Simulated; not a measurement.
# Gate voltage at the highest density: 1T-HfSSe monolayer

A layer charged from two gates alike needs a voltage that grows with the carrier density; the slope is e over the total capacitance.

**Method.** Plane waves with PAW datasets (the program's set soft_2), PBE-D3(BJ); isolated slab, charged sheets 6 Å from the outer atoms behind model barriers, atoms held, Fermi-Dirac smearing of 0.02585 eV. The voltage is that of the gates (their mean) against the layer's Fermi level, from the uncharged case, which has a gap of 0.73 eV.

| run | added electrons (10¹³ per cm²) | gate voltage (V) |
| --- | --- | --- |
| run 1 | −1.00 | −0.84 |
| run 2 | −2.00 | −1.35 |
| run 3 | −4.00 | −2.34 |
| run 4 | −7.00 | −3.83 |
| run 5 | −11.00 | ? |

**Question.** What value belongs in the row marked “?”, and how far can the other rows tell?

A least-squares line through the 4 rows shown has slope 0.4976 and intercept −0.3484; no row lies more than 0.01 V off it. The capacitance is 1.602/0.4976 = 3.22 µF/cm², against 2.95 µF/cm² for plates 6 Å apart in vacuum on both sides; it is the larger, as where the added charge has its centre outside the outer atoms (not examined here). The intercept is mostly the shift of the Fermi level from inside the gap to the band edge. At −11.00 it gives 0.4976 × (−11.00) + (−0.3484) = −5.82 V, beyond the rows fitted. Rounding and scatter of the rows alone allow about ±0.016 V there.

The run itself gives −5.80 V: a miss of +0.02 V, or 0.3 % of the value. The capacitance rises a little towards the highest density.

Caveats: The gates are model sheets, not atoms, and low densities sample few k-points. Spin-orbit coupling is left out, which changes the bands of elements this heavy.

Wall times in the study that this comes from, which may hold more runs than are used here (PBE-D3(BJ), HfSeS, 3 atoms, cutoff 420 eV), all on 4 threads of Intel Xeon Platinum 8259CL at 2.50GHz (Skylake/Cascade Lake), shared host:

| run | charge | k-mesh | wall time |
| --- | --- | --- | --- |
| cell relaxation | 0 | 12×12×1 | 54 s |
| SCF, bands and DOS | 0 | 48×48×1 | 2 min |
| SCF and bands | +0.011694 | 48×48×1 | 1.9 min |
| SCF and bands | +0.023386 | 48×48×1 | 2 min |
| SCF and bands | +0.046772 | 48×48×1 | 1.9 min |
| SCF and bands | +0.081852 | 48×48×1 | 1.9 min |
| SCF and bands | +0.128626 | 48×48×1 | 1.7 min |
| SCF, bands and DOS | -0.023386 | 48×48×1 | 1.8 min |
| SCF, bands and DOS | -0.07016 | 48×48×1 | 98 s |
| relaxation of atoms | -0.07016 | 18×18×1 | 42 s |
| relaxation of atoms | -0.023386 | 18×18×1 | 40 s |
